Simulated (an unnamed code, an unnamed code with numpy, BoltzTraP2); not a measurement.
# KLuS2 (invented, CuAu-ordered zincblende type): band edges, effective masses and transport, part 3 of 3

Aim: where do the bands of KLuS2 (invented, CuAu-ordered zincblende type) have their extrema, how heavy are electrons and holes, and what Seebeck coefficient follows?

unnamed code; DFT PBEsol, scalar-relativistic, plane waves, PAW.

So far, gap on the ground-state mesh (eV): step 2 (a first look on a coarse mesh) 1.89; step 3 (rough relaxation) 2.92; step 5 (tight relaxation) 2.91; step 7 (curvature at the band edges) 2.92. Also hole density-of-states mass at 300 K (m_e): step 8 (Boltzmann transport at constant relaxation time) 7.25.

## (9) BoltzTraP2

BoltzTraP2 reads the same dense bands, as an independent check.

This step: DFT PBEsol, scalar-relativistic, plane waves, PAW; rigid bands, constant relaxation time (BoltzTraP2 26.3.1).

Started as:

```sh
btp2 -vv -n 2 interpolate -m 10 -e -0.12 -E 0.12 boltztrap.boltztrap
btp2 -vv -n 2 integrate interpolation.bt2 200:900:200
```

Wall time 5.3 s (2 threads of Intel Xeon Platinum 8488C (Sapphire Rapids), shared host); peak memory 0.73 GiB; 6 s of CPU time.

Resolved: 1.6 or more steps of the interpolation mesh to the thermal or Fermi wavevector, and some 400 points in the thermal shell; interpolated between the rows of .condtens and .halltens to the stated doping; y agrees with x. Transport, by row, the first 40 of 48 rows:

| T (K) | doping (cm^-3, + holes) | mu - E_VBM (eV) | S x (uV/K) | S z (uV/K) | sigma/tau x (1/(Ω m s)) | sigma/tau z (1/(Ω m s)) | kappa_e/tau x (W/(m K s)) | kappa_e/tau z (W/(m K s)) | R_H xyz, B along z (cm³/C) | resolved by the mesh |
| --- | --- | --- | --- | --- | --- | --- | --- | --- | --- | --- |
| 200 | -1.00e21 | 3.159 | -59.7 | -27.9 | 3.40e19 | 6.47e18 | 1.51e14 | 3.05e13 | -0.0073 | yes |
| 200 | -3.00e20 | 3.098 | -93.7 | -34.1 | 1.29e19 | 4.36e18 | 6.55e13 | 2.03e13 | -0.0246 | yes |
| 200 | -1.00e20 | 3.054 | -83 | -51.5 | 5.82e18 | 2.97e18 | 3.67e13 | 1.33e13 | -0.0668 | no |
| 200 | -3.00e19 | 2.987 | -97.7 | -88.5 | 2.01e18 | 1.17e18 | 1.01e13 | 5.12e12 | -0.214 | no |
| 200 | -1.00e19 | 2.944 | -160.1 | -158.4 | 6.93e17 | 4.04e17 | 2.94e12 | 1.61e12 | -0.639 | no |
| 200 | -1.00e18 | 2.892 | -338.8 | -338 | 7.02e16 | 4.08e16 | 2.77e11 | 1.59e11 | -6.41 | no |
| 200 | 1.00e18 | 0.0959 | 697.3 | 627.8 | 1.31e16 | 1.23e15 | 4.48e10 | 2.68e9 | 8.37 | yes |
| 200 | 1.00e19 | 0.056 | 499.2 | 429.7 | 1.31e17 | 1.22e16 | 4.49e11 | 2.69e10 | 0.835 | yes |
| 200 | 3.00e19 | 0.0366 | 405 | 335.7 | 3.93e17 | 3.58e16 | 1.35e12 | 8.04e10 | 0.278 | yes |
| 200 | 1.00e20 | 0.0143 | 303 | 234.1 | 1.31e18 | 1.13e17 | 4.52e12 | 2.65e11 | 0.0823 | yes |
| 200 | 3.00e20 | -0.0089 | 212.6 | 145.5 | 3.92e18 | 2.88e17 | 1.38e13 | 7.74e11 | 0.0267 | yes |
| 200 | 1.00e21 | -0.0437 | 121.3 | 65.9 | 1.27e19 | 6.23e17 | 4.80e13 | 2.39e12 | 0.00761 | yes |
| 400 | -1.00e21 | 3.154 | -98.4 | -52.5 | 3.41e19 | 6.32e18 | 2.84e14 | 5.58e13 | -0.00724 | yes |
| 400 | -3.00e20 | 3.075 | -151.3 | -78.8 | 1.21e19 | 3.71e18 | 1.22e14 | 3.16e13 | -0.0249 | yes |
| 400 | -1.00e20 | 3.017 | -178.1 | -113.8 | 4.92e18 | 2.08e18 | 6.07e13 | 1.69e13 | -0.0722 | yes |
| 400 | -3.00e19 | 2.956 | -222.4 | -176.1 | 1.71e18 | 8.51e17 | 2.15e13 | 6.56e12 | -0.23 | no |
| 400 | -1.00e19 | 2.908 | -292.2 | -254.9 | 6.01e17 | 3.14e17 | 7.30e12 | 2.33e12 | -0.679 | yes |
| 400 | -1.00e18 | 2.823 | -478.1 | -445.2 | 6.16e16 | 3.28e16 | 7.26e11 | 2.39e11 | -6.74 | yes |
| 400 | 1.00e18 | 0.2287 | 771.7 | 729.4 | 1.21e16 | 6.88e14 | 6.87e10 | 5.52e9 | 7.91 | yes |
| 400 | 1.00e19 | 0.1492 | 573.3 | 531.5 | 1.21e17 | 6.86e15 | 6.89e11 | 5.58e10 | 0.791 | yes |
| 400 | 3.00e19 | 0.111 | 478.8 | 437.4 | 3.63e17 | 2.04e16 | 2.07e12 | 1.68e11 | 0.263 | yes |
| 400 | 1.00e20 | 0.0684 | 375.4 | 335.6 | 1.21e18 | 6.65e16 | 6.90e12 | 5.61e11 | 0.0788 | yes |
| 400 | 3.00e20 | 0.0275 | 281.8 | 247 | 3.59e18 | 1.87e17 | 2.08e13 | 1.70e12 | 0.0261 | yes |
| 400 | 1.00e21 | -0.0247 | 181.7 | 166.2 | 1.16e19 | 5.20e17 | 6.98e13 | 5.86e12 | 0.00775 | yes |
| 600 | -1.00e21 | 3.144 | -129.4 | -75.3 | 3.39e19 | 6.01e18 | 4.01e14 | 7.12e13 | -0.00715 | yes |
| 600 | -3.00e20 | 3.046 | -197.7 | -120.5 | 1.15e19 | 3.08e18 | 1.57e14 | 3.51e13 | -0.0248 | yes |
| 600 | -1.00e20 | 2.974 | -255.3 | -175.3 | 4.29e18 | 1.47e18 | 6.85e13 | 1.61e13 | -0.0745 | yes |
| 600 | -3.00e19 | 2.902 | -331.6 | -255.6 | 1.39e18 | 5.41e17 | 2.41e13 | 5.73e12 | -0.246 | yes |
| 600 | -1.00e19 | 2.841 | -415.2 | -341.6 | 4.77e17 | 1.94e17 | 8.45e12 | 2.02e12 | -0.736 | yes |
| 600 | -1.00e18 | 2.72 | -607.9 | -535.7 | 4.84e16 | 2.01e16 | 8.65e11 | 2.08e11 | -7.34 | yes |
| 600 | 1.00e18 | 0.3739 | 806.1 | 829.6 | 1.10e16 | 5.89e14 | 7.59e10 | 1.03e10 | 8.21 | yes |
| 600 | 1.00e19 | 0.2548 | 607.7 | 631.7 | 1.10e17 | 5.89e15 | 7.61e11 | 1.04e11 | 0.821 | yes |
| 600 | 3.00e19 | 0.1977 | 513.1 | 537.6 | 3.29e17 | 1.76e16 | 2.28e12 | 3.12e11 | 0.274 | yes |
| 600 | 1.00e20 | 0.1345 | 409.4 | 435.8 | 1.09e18 | 5.83e16 | 7.62e12 | 1.04e12 | 0.0821 | yes |
| 600 | 3.00e20 | 0.075 | 314.9 | 346.7 | 3.25e18 | 1.71e17 | 2.28e13 | 3.11e12 | 0.0274 | yes |
| 600 | 1.00e21 | 0.0035 | 211.9 | 261.7 | 1.05e19 | 5.43e17 | 7.58e13 | 1.02e13 | 0.00828 | yes |
| 800 | -1.00e21 | 3.128 | -153.7 | -95.2 | 3.36e19 | 5.61e18 | 5.00e14 | 7.85e13 | -0.00705 | yes |
| 800 | -3.00e20 | 3.011 | -233.8 | -156.4 | 1.10e19 | 2.57e18 | 1.79e14 | 3.47e13 | -0.0245 | yes |
| 800 | -1.00e20 | 2.924 | -309.2 | -225.8 | 3.90e18 | 1.09e18 | 7.03e13 | 1.43e13 | -0.0744 | yes |
| 800 | -3.00e19 | 2.835 | -401.1 | -316.6 | 1.21e18 | 3.70e17 | 2.31e13 | 4.77e12 | -0.249 | yes |

Where its mesh resolves the carriers it lies within 2 µV/K of the own sums, in the mean over directions.

## (10) Summary of results

```
gap                                                      : 2.915 eV, direct
valence-band maximum                                     : Γ
conduction-band minimum                                  : Γ
electron masses (mₑ)                                     : 0.386, 0.386, 0.647
hole masses along [100], from the top branch down (mₑ)   : 6.87, 0.543
hole masses along [001], from the top branch down (mₑ)   : 9.28, 9.28
Seebeck coefficient at 300 K, n-type 1e19 cm⁻³ (x, y, z) : -221, -221, -208 µV/K
Seebeck coefficient at 300 K, p-type 1e19 cm⁻³ (x, y, z) : 544, 544, 482 µV/K
```

What this shows: KLuS2 (invented, CuAu-ordered zincblende type) has a direct gap of 2.92 eV at this level, from Γ to Γ, with conductivity masses of 0.45 mₑ (from the curvature) for electrons and 3.2 mₑ (thermal average) for holes. The conduction valley is anisotropic: its heaviest mass is 1.7 times its lightest. A second conduction valley lies only 0.174 eV higher and fills at high doping or temperature. The valence top is 2-fold degenerate, so holes have several branches whose masses depend on direction. At 1e20 cm⁻³ and 300 K the power factor over τ is larger for holes, by a factor of 1.6; equal relaxation times are assumed, which favours heavy bands. BoltzTraP2 and the finer own interpolation differ by 0 µV/K in the median over 12 shared points, 2 at most. Between 1e17 and 1e18 cm⁻³ the Seebeck coefficient of holes falls by 198 µV/K, the (k/e) ln 10 = 198 µV/K a decade of a non-degenerate gas. At 300 K and 1e18 cm⁻³ the holes give a Lorenz number of 1.56e-8 V²/K², against 1.86e-8 for one parabolic band: bands that are flat along one direction or narrow against kT pull it down (1.49e-8 in two dimensions). At 300 K and 1e18 cm⁻³ the electrons give a Lorenz number of 2.21e-8 V²/K², against 1.86e-8 for one parabolic band: non-parabolic or further bands raise it, and so does an edge that the interpolation resolves poorly, so the value is rough. Semilocal functionals usually give gaps that are too small, and light masses that are too light along with them. Spin–orbit coupling is left out, which can shift and split bands of the heavier elements. The structure was built on a prototype and is not known to exist; its stability against other structures was not tested.

[Launcher and loader lines and one remark on files are left out of these logs.]

[Logs are printed without paths, hosts, clocks, repeated set-up lines and the standing remarks that a program may print on its own settings, such as how far it seeks lower states.]

[Hosts, paths, dates, database ids (printed as entryN), source tags and the programs' standing remarks are cut or masked in the printed files.]
